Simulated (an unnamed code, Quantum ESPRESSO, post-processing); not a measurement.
# Thickness dependence of honeycomb GeS, part 5 of 7

Aim: screening, gap and ionisation potential of honeycomb GeS against the number of layers.

Quantum ESPRESSO 7.5; plane-wave DFT, RPBE, GBRV ultrasoft pseudopotentials made under PBE; geometry by the unnamed code with PAW datasets.

So far. Step 7 (Band structure, 1 layer: no field): Along this path the valence top lies between K and Γ and the conduction bottom between Γ and M. Step 13 (Potential by pp.x, 2 layers): The slope in the vacuum is 0.100 eV/Å for an applied 0.10 V/Å, as it should be.

### Step 14. Band structure, 2 layers: no field

Input file n2.f0.bands.in:

```
&control
  prefix = 'n2.f0.bands'
  outdir = './out'
  pseudo_dir = './pseudo'
  calculation = 'bands'
  tefield = .true.
  dipfield = .true.
/
&system
  ibrav = 0
  nat = 4
  ntyp = 2
  ecutwfc = 40
  ecutrho = 200
  input_dft = 'rpbe'
  occupations = 'smearing'
  smearing = 'fd'
  degauss = 0.004
  edir = 3
  emaxpos = 0.97
  eopreg = 0.04
  eamp = 0.0
  nbnd = 24
/
&electrons
  conv_thr = 1e-07
  mixing_beta = 0.4
  electron_maxstep = 120
  mixing_mode = 'local-TF'
/
ATOMIC_SPECIES
  S   32.0600  s_pbe_v1.4.uspp.F.UPF
  Ge  72.6300  ge_pbe_v1.4.uspp.F.UPF
CELL_PARAMETERS angstrom
  3.47154826270593 -0.00000000000000 -0.00000000000000
  -1.73577413135297 3.00644898596707 -0.00000000000000
  -0.00000000000000 -0.00000000000000 23.02000000000000
ATOMIC_POSITIONS crystal
  S   0.666666666667 0.333333333333 0.358047177540
  Ge  0.333333333333 0.666666666667 0.417264648873
  S   0.333333333333 0.666666666667 0.582731842002
  Ge  0.666666666667 0.333333333333 0.641956331586
K_POINTS crystal_b
4
  0.0000000000 0.0000000000 0.0000000000 12
  0.5000000000 0.0000000000 0.0000000000 12
  0.3333333333 0.3333333333 0.0000000000 12
  0.0000000000 0.0000000000 0.0000000000 1
```

Launch:

```sh
> cp -r out/n2.f0.save out/n2.f0.bands.save
> cp out/n2.f0.xml out/n2.f0.bands.xml
> OMP_NUM_THREADS=1 mpirun -n 4 pw.x -nk 4 -in n2.f0.bands.in > n2.f0.bands.out
```

The program printed:

```text
[banner, memory and clock lines left out]
Program PWSCF v.7.5 starts

          URL

     Presently no symmetry can be used with electric field

     IMPORTANT: XC functional enforced from input :
     Exchange-correlation= RPBE
                           (   1   4  44   4   0   0   0)
     Any further DFT definition will be discarded
     Please, verify this is what you really want

     Atomic positions and unit cell read from directory:
     ./out/n2.f0.bands.save/

     G-vector sticks info

     bravais-lattice index     =            0
     lattice parameter (alat)  =       6.5603  a.u.
     unit-cell volume          =    1621.3582 (a.u.)^3
     number of atoms/cell      =            4
     number of atomic types    =            2
     number of electrons       =        40.00
     number of Kohn-Sham states=           24
     kinetic-energy cutoff     =      40.0000  Ry
     charge density cutoff     =     200.0000  Ry
     Exchange-correlation= RPBE
                           (   1   4  44   4   0   0   0)

     celldm(1)=   6.560275  celldm(2)=   0.000000  celldm(3)=   0.000000
     celldm(4)=   0.000000  celldm(5)=   0.000000  celldm(6)=   0.000000

     crystal axes: (cart. coord. in units of alat)
               a(1) = (   1.000000  -0.000000  -0.000000 )
               a(2) = (  -0.500000   0.866025  -0.000000 )
               a(3) = (  -0.000000  -0.000000   6.631047 )

     reciprocal axes: (cart. coord. in units 2 pi/alat)
               b(1) = (  1.000000  0.577350  0.000000 )
               b(2) = (  0.000000  1.154701  0.000000 )
               b(3) = (  0.000000  0.000000  0.150806 )

     PseudoPot. # 1 for S  read from file:
     ./pseudo/s_pbe_v1.4.uspp.F.UPF
     Pseudo is Ultrasoft + core correction, Zval =  6.0
     Generated by new atomic code, or converted to UPF format
     Using radial grid of  907 points,  6 beta functions with:
                l(1) =   0
                l(2) =   0
                l(3) =   1
                l(4) =   1
                l(5) =   2
                l(6) =   2
     Q(r) pseudized with  8 coefficients,  rinner =    1.300   1.300   1.300
                                                       1.300   1.300

     PseudoPot. # 2 for Ge read from file:
     ./pseudo/ge_pbe_v1.4.uspp.F.UPF
     Pseudo is Ultrasoft + core correction, Zval = 14.0
     Generated by new atomic code, or converted to UPF format
     Using radial grid of  873 points,  6 beta functions with:
                l(1) =   0
                l(2) =   0
                l(3) =   1
                l(4) =   1
                l(5) =   2
                l(6) =   2
     Q(r) pseudized with  8 coefficients,  rinner =    1.400   1.400   1.400
                                                       1.400   1.400

     atomic species   valence    mass     pseudopotential
     S                 6.00    32.06000     S ( 1.00)
     Ge               14.00    72.63000     Ge( 1.00)

     No symmetry found

   Cartesian axes

     site n.     atom                  positions (alat units)
         1        S      tau(   1) = (   0.5000000   0.2886751   2.3742277  )
         2        Ge     tau(   2) = (  -0.0000000   0.5773503   2.7669015  )
         3        S      tau(   3) = (  -0.0000000   0.5773503   3.8641223  )
         4        Ge     tau(   4) = (   0.5000000   0.2886751   4.2568427  )

     number of k points=    37  Fermi-Dirac smearing, width (Ry)=  0.0040
                       cart. coord. in units 2pi/alat
        k(    1) = (   0.0000000   0.0000000   0.0000000), wk =   0.0540541
        k(    2) = (   0.0416667   0.0240563   0.0000000), wk =   0.0540541
        k(    3) = (   0.0833333   0.0481125   0.0000000), wk =   0.0540541
        k(    4) = (   0.1250000   0.0721688   0.0000000), wk =   0.0540541
        k(    5) = (   0.1666667   0.0962250   0.0000000), wk =   0.0540541
        k(    6) = (   0.2083333   0.1202813   0.0000000), wk =   0.0540541
        k(    7) = (   0.2500000   0.1443376   0.0000000), wk =   0.0540541
        k(    8) = (   0.2916667   0.1683938   0.0000000), wk =   0.0540541
        k(    9) = (   0.3333333   0.1924501   0.0000000), wk =   0.0540541
        k(   10) = (   0.3750000   0.2165064   0.0000000), wk =   0.0540541
        k(   11) = (   0.4166667   0.2405626   0.0000000), wk =   0.0540541
        k(   12) = (   0.4583333   0.2646189   0.0000000), wk =   0.0540541
        k(   13) = (   0.5000000   0.2886751   0.0000000), wk =   0.0540541
        k(   14) = (   0.4861111   0.3127314   0.0000000), wk =   0.0540541
        k(   15) = (   0.4722222   0.3367877   0.0000000), wk =   0.0540541
        k(   16) = (   0.4583333   0.3608439   0.0000000), wk =   0.0540541
        k(   17) = (   0.4444444   0.3849002   0.0000000), wk =   0.0540541
        k(   18) = (   0.4305556   0.4089564   0.0000000), wk =   0.0540541
        k(   19) = (   0.4166667   0.4330127   0.0000000), wk =   0.0540541
        k(   20) = (   0.4027778   0.4570690   0.0000000), wk =   0.0540541
        k(   21) = (   0.3888889   0.4811252   0.0000000), wk =   0.0540541
        k(   22) = (   0.3750000   0.5051815   0.0000000), wk =   0.0540541
        k(   23) = (   0.3611111   0.5292377   0.0000000), wk =   0.0540541
        k(   24) = (   0.3472222   0.5532940   0.0000000), wk =   0.0540541
        k(   25) = (   0.3333333   0.5773503   0.0000000), wk =   0.0540541
        k(   26) = (   0.3055556   0.5292377   0.0000000), wk =   0.0540541
        k(   27) = (   0.2777778   0.4811252   0.0000000), wk =   0.0540541
        k(   28) = (   0.2500000   0.4330127   0.0000000), wk =   0.0540541
        k(   29) = (   0.2222222   0.3849002   0.0000000), wk =   0.0540541
        k(   30) = (   0.1944444   0.3367877   0.0000000), wk =   0.0540541
        k(   31) = (   0.1666667   0.2886751   0.0000000), wk =   0.0540541
        k(   32) = (   0.1388889   0.2405626   0.0000000), wk =   0.0540541
        k(   33) = (   0.1111111   0.1924501   0.0000000), wk =   0.0540541
        k(   34) = (   0.0833333   0.1443376   0.0000000), wk =   0.0540541
        k(   35) = (   0.0555556   0.0962250   0.0000000), wk =   0.0540541
        k(   36) = (   0.0277778   0.0481125   0.0000000), wk =   0.0540541
        k(   37) = (   0.0000000   0.0000000   0.0000000), wk =   0.0540541

     Dense  grid:    77553 G-vectors     FFT dimensions: (  30,  30, 200)

     Smooth grid:    55441 G-vectors     FFT dimensions: (  27,  27, 180)

     The potential is recalculated from file :
     ./out/n2.f0.bands.save/charge-density

     negative rho (up, down):  4.637E-05 0.000E+00

     Adding external electric field

     Computed dipole along edir(3) :
[...]
-25.6214 -25.5908 -25.5639 -25.5521 -25.5245 -24.8924 -24.8618 -24.8356
   -24.8239 -24.7964 -14.0288 -13.2804  -9.1257  -8.3924  -5.2467  -4.4584
    -3.7725  -3.0273  -2.7478  -1.9268   0.4787   1.2443   2.2744   3.1647

          k = 0.4583 0.2646 0.0000 (  6882 PWs)   bands (ev):

   -25.6219 -25.5896 -25.5647 -25.5523 -25.5237 -24.8929 -24.8606 -24.8364
   -24.8240 -24.7956 -13.8925 -13.1438  -9.3124  -8.5792  -5.1396  -4.3526
    -3.8265  -3.0813  -2.9136  -2.1020   0.5274   1.2571   2.1442   3.0421

          k = 0.5000 0.2887 0.0000 (  6910 PWs)   bands (ev):

   -25.6221 -25.5892 -25.5649 -25.5523 -25.5235 -24.8931 -24.8602 -24.8366
   -24.8241 -24.7953 -13.8433 -13.0944  -9.3803  -8.6471  -5.0938  -4.3079
    -3.8447  -3.0995  -2.9790  -2.1704   0.5506   1.2632   2.0987   2.9996

          k = 0.4861 0.3127 0.0000 (  6900 PWs)   bands (ev):

   -25.6219 -25.5893 -25.5649 -25.5524 -25.5235 -24.8930 -24.8603 -24.8366
   -24.8241 -24.7953 -13.8393 -13.0904  -9.3773  -8.6442  -5.0956  -4.3111
    -3.8862  -3.1401  -2.9684  -2.1616   0.5829   1.2933   2.1234   3.0129

          k = 0.4722 0.3368 0.0000 (  6890 PWs)   bands (ev):

   -25.6215 -25.5897 -25.5647 -25.5526 -25.5234 -24.8925 -24.8607 -24.8364
   -24.8243 -24.7953 -13.8272 -13.0783  -9.3687  -8.6357  -5.1034  -4.3239
    -3.9965  -3.2484  -2.9423  -2.1394   0.6681   1.3739   2.1995   3.0513

          k = 0.4583 0.3608 0.0000 (  6888 PWs)   bands (ev):

   -25.6207 -25.5903 -25.5644 -25.5529 -25.5234 -24.8918 -24.8613 -24.8361
   -24.8247 -24.7953 -13.8076 -13.0586  -9.3551  -8.6222  -5.1247  -4.3566
    -4.1410  -3.3924  -2.9097  -2.1113   0.7754   1.4799   2.3296   3.0945

          k = 0.4444 0.3849 0.0000 (  6908 PWs)   bands (ev):

   -25.6197 -25.5911 -25.5641 -25.5534 -25.5234 -24.8908 -24.8621 -24.8358
   -24.8251 -24.7953 -13.7811 -13.0321  -9.3376  -8.6048  -5.1742  -4.4267
    -4.2782  -3.5328  -2.8763  -2.0824   0.8681   1.5817   2.5105   3.0594

          k = 0.4306 0.4090 0.0000 (  6900 PWs)   bands (ev):

   -25.6185 -25.5921 -25.5637 -25.5539 -25.5233 -24.8895 -24.8631 -24.8354
   -24.8257 -24.7952 -13.7490 -12.9999  -9.3178  -8.5852  -5.2685  -4.5341
    -4.3864  -3.6340  -2.8447  -2.0555   0.9187   1.6514   2.7276   2.9558

          k = 0.4167 0.4330 0.0000 (  6900 PWs)   bands (ev):

   -25.6172 -25.5931 -25.5632 -25.5546 -25.5233 -24.8882 -24.8641 -24.8349
   -24.8263 -24.7952 -13.7125 -12.9633  -9.2976  -8.5653  -5.4093  -4.6712
    -4.4541  -3.6823  -2.8165  -2.0325   0.9184   1.6711   2.8371   2.9820

          k = 0.4028 0.4571 0.0000 (  6892 PWs)   bands (ev):

   -25.6157 -25.5943 -25.5626 -25.5553 -25.5232 -24.8868 -24.8653 -24.8343
   -24.8270 -24.7951 -13.6736 -12.9243  -9.2792  -8.5472  -5.5756  -4.8342
    -4.4714  -3.6877  -2.7933  -2.0151   0.8737   1.6413   2.7746   3.1904

          k = 0.3889 0.4811 0.0000 (  6896 PWs)   bands (ev):

   -25.6143 -25.5954 -25.5621 -25.5561 -25.5231 -24.8853 -24.8664 -24.8338
   -24.8278 -24.7950 -13.6347 -12.8853  -9.2649  -8.5331  -5.7409  -4.9983
    -4.4557  -3.6672  -2.7768  -2.0050   0.8003   1.5777   2.7433   3.3238

          k = 0.3750 0.5052 0.0000 (  6902 PWs)   bands (ev):

   -25.6130 -25.5965 -25.5614 -25.5568 -25.5231 -24.8841 -24.8675 -24.8331
   -24.8285 -24.7950 -13.5984 -12.8489  -9.2561  -8.5246  -5.8849  -5.1418
    -4.4242  -3.6343  -2.7681  -2.0031   0.7180   1.5018   2.7425   3.3698

          k = 0.3611 0.5292 0.0000 (  6902 PWs)   bands (ev):

   -25.6120 -25.5974 -25.5608 -25.5576 -25.5230 -24.8830 -24.8684 -24.8325
   -24.8293 -24.7949 -13.5680 -12.8184  -9.2532  -8.5218  -5.9945  -5.2511
    -4.3892  -3.5999  -2.7668  -2.0084   0.6450   1.4332   2.7615   3.3815

          k = 0.3472 0.5533 0.0000 (  6914 PWs)   bands (ev):

   -25.6113 -25.5979 -25.5603 -25.5582 -25.5230 -24.8823 -24.8689 -24.8320
   -24.8299 -24.7949 -13.5471 -12.7975  -9.2544  -8.5232  -6.0621  -5.3185
    -4.3613  -3.5730  -2.7701  -2.0170   0.5955   1.3864   2.7859   3.3824

          k = 0.3333 0.5774 0.0000 (  6906 PWs)   bands (ev):

   -25.6111 -25.5981 -25.5600 -25.5585 -25.5229 -24.8821 -24.8691 -24.8317
   -24.8302 -24.7948 -13.5394 -12.7897  -9.2560  -8.5248  -6.0846  -5.3411
    -4.3500  -3.5623  -2.7728  -2.0217   0.5780   1.3698   2.7982   3.3807

          k = 0.3056 0.5292 0.0000 (  6910 PWs)   bands (ev):

   -25.6118 -25.5976 -25.5607 -25.5577 -25.5230 -24.8828 -24.8686 -24.8324
   -24.8294 -24.7949 -13.5762 -12.8267  -9.2373  -8.5060  -5.9992  -5.2558
    -4.4071  -3.6163  -2.7478  -1.9868   0.6481   1.4347   2.7254   3.3987

          k = 0.2778 0.4811 0.0000 (  6927 PWs)   bands (ev):

   -25.6133 -25.5967 -25.5614 -25.5564 -25.5234 -24.8843 -24.8677 -24.8331
   -24.8281 -24.7953 -13.6950 -12.9458  -9.1530  -8.4213  -5.7655  -5.0222
    -4.5763  -3.7802  -2.6515  -1.8676   0.8367   1.6003   2.5462   3.3944

          k = 0.2500 0.4330 0.0000 (  6911 PWs)   bands (ev):

   -25.6147 -25.5963 -25.5616 -25.5551 -25.5242 -24.8857 -24.8673 -24.8333
   -24.8269 -24.7961 -13.8914 -13.1427  -8.9840  -8.2518  -5.4211  -4.8028
    -4.6777  -4.0055  -2.5007  -1.6903   1.0806   1.7772   2.4295   3.2706

          k = 0.2222 0.3849 0.0000 (  6943 PWs)   bands (ev):

   -25.6157 -25.5968 -25.5612 -25.5540 -25.5255 -24.8867 -24.8678 -24.8329
   -24.8257 -24.7974 -14.1430 -13.3949  -8.7489  -8.0161  -5.0128  -4.9958
    -4.2591  -4.2126  -2.3470  -1.5041   1.2690   1.8899   2.5158   3.1902

          k = 0.1944 0.3368 0.0000 (  6937 PWs)   bands (ev):

   -25.6162 -25.5981 -25.5602 -25.5529 -25.5273 -24.8872 -24.8691 -24.8319
   -24.8246 -24.7992 -14.4210 -13.6735  -8.4978  -7.7629  -5.1155  -4.5360
    -4.3302  -3.7922  -2.2374  -1.3501   1.3334   2.0126   2.7067   3.3113

          k = 0.1667 0.2887 0.0000 (  6945 PWs)   bands (ev):

   -25.6162 -25.6002 -25.5586 -25.5520 -25.5294 -24.8872 -24.8712 -24.8303
   -24.8237 -24.8013 -14.6997 -13.9526  -8.2950  -7.5545  -5.0581  -4.2839
    -4.0579  -3.3137  -2.1964  -1.2528   1.3746   2.1190   2.9473   3.4806

          k = 0.1389 0.2406 0.0000 (  6947 PWs)   bands (ev):

   -25.6158 -25.6029 -25.5566 -25.5512 -25.5316 -24.8868 -24.8739 -24.8283
   -24.8229 -24.8035 -14.9592 -14.2125  -8.1866  -7.4356  -4.7991  -4.0348
    -3.5994  -2.8545  -2.2207  -1.2176   1.4665   2.2311   3.1229   3.3606

          k = 0.1111 0.1925 0.0000 (  6937 PWs)   bands (ev):

   -25.6151 -25.6058 -25.5545 -25.5505 -25.5338 -24.8861 -24.8768 -24.8262
   -24.8223 -24.8057 -15.1857 -14.4392  -8.1687  -7.4057  -4.3576  -3.5987
    -3.1936  -2.4483  -2.2868  -1.2323   1.5992   2.3689   3.0260   3.3975

          k = 0.0833 0.1443 0.0000 (  6987 PWs)   bands (ev):

   -25.6144 -25.6087 -25.5525 -25.5500 -25.5358 -24.8854 -24.8797 -24.8242
   -24.8218 -24.8077 -15.3697 -14.6234  -8.2031  -7.4303  -3.7981  -3.0398
    -2.8678  -2.3678  -2.1210  -1.2762   1.6744   2.4626   2.9494   3.3872

          k = 0.0556 0.0962 0.0000 (  6999 PWs)   bands (ev):

   -25.6137 -25.6110 -25.5509 -25.5497 -25.5373 -24.8847 -24.8820 -24.8226
   -24.8214 -24.8092 -15.5050 -14.7588  -8.2515  -7.4723  -3.2117  -2.6365
    -2.4520  -2.4332  -1.8893  -1.3303   1.5410   2.4105   2.9903   3.3230

          k = 0.0278 0.0481 0.0000 (  7005 PWs)   bands (ev):

   -25.6132 -25.6125 -25.5498 -25.5494 -25.5383 -24.8842 -24.8835 -24.8215
   -24.8212 -24.8102 -15.5876 -14.8415  -8.2891  -7.5064  -2.7348  -2.5011
    -2.4781  -1.9414  -1.7536  -1.3874   1.2714   2.1820   3.1324   3.2521

          k = 0.0000 0.0000 0.0000 (  6999 PWs)   bands (ev):

   -25.6131 -25.6131 -25.5494 -25.5494 -25.5386 -24.8841 -24.8841 -24.8211
   -24.8211 -24.8105 -15.6153 -14.8692  -8.3029  -7.5191  -2.5735  -2.4569
    -2.4569  -1.7093  -1.7093  -1.4342   1.1306   2.0479   3.2141   3.2141

     XML data file, pseudopotentials, collected wavefunctions

Note: The following floating-point exceptions are signalling: IEEE_UNDERFLOW_FLAG
Note: The following floating-point exceptions are signalling: IEEE_UNDERFLOW_FLAG
Note: The following floating-point exceptions are signalling: IEEE_UNDERFLOW_FLAG
Note: The following floating-point exceptions are signalling: IEEE_UNDERFLOW_FLAG
[key lines of the parts left out:]
Dipole field          0.0012 Ry au,
```

This step gave:

```
dipole along the normal              : 0.08380 e·Å
valence top, on the run's zero       : -1.218 eV
conduction bottom, on the run's zero : 0.4512 eV
gap by band count                    : 1.669 eV
```

Band numbers count within the set of bands kept for display. Electronic bands along the path, in eV, zero at the highest filled level of the SCF mesh; v1 is the highest filled band, c1 the lowest empty one:

```tsv
point	v4	v3	v2	v1	c1	c2	c3	c4
Γ	-1.23	-0.48	-0.48	-0.21	2.36	3.27	4.44	4.44
halfway	-2.03	-1.28	-1.02	-0.04	2.09	2.88	4.31	4.92
M	-2.62	-1.87	-1.75	-0.95	1.78	2.49	3.32	4.22
halfway	-3.23	-2.46	-1.59	-0.81	2.14	2.90	4.06	4.21
K	-3.13	-2.34	-1.55	-0.80	1.80	2.59	4.02	4.61
halfway	-2.83	-2.09	-0.97	-0.03	2.60	3.34	4.17	4.71
Γ	-1.23	-0.48	-0.48	-0.21	2.36	3.27	4.44	4.44
```

Along this path the valence top lies between K and Γ and the conduction bottom between Γ and M.

### Step 15. Polarisability from the dipole between 0 and 0.1 V/A, 2 layers

This step gave:

```
change of slope in the vacuum : 0.09997 eV/Å
polarisability a cell         : 6.357 Å³
sheet polarisability 4πα/A    : 7.654 Å
```

Table of change of the potential energy, second field less first by z:

```tsv
z (Å)	change of the potential energy, second field less first (eV)
0	-0.393
1	-0.677
2	-0.577
3	-0.477
4	-0.377
5	-0.278
6	-0.180
7	-0.0967
8	-0.0606
9	-0.0576
10	-0.0531
11	-0.0290
12	0.0311
13	0.0693
14	0.0733
15	0.0757
16	0.0954
17	0.165
18	0.259
19	0.358
20	0.458
21	0.558
22	0.658
```

[end of part 5 of 7]

[Logs are printed without paths, hosts, clocks, repeated set-up lines and the standing remarks that a program may print on its own settings, such as how far it seeks lower states.]

[Hosts, paths, dates, database ids (printed as entryN), source tags and the programs' standing remarks are cut or masked in the printed files.]

[Maps of the electrostatic potential energy from the unnamed code leave out the sawtooth potential of an applied field or a dipole correction, so their vacuum need not be flat; planar profiles and work functions include it.]
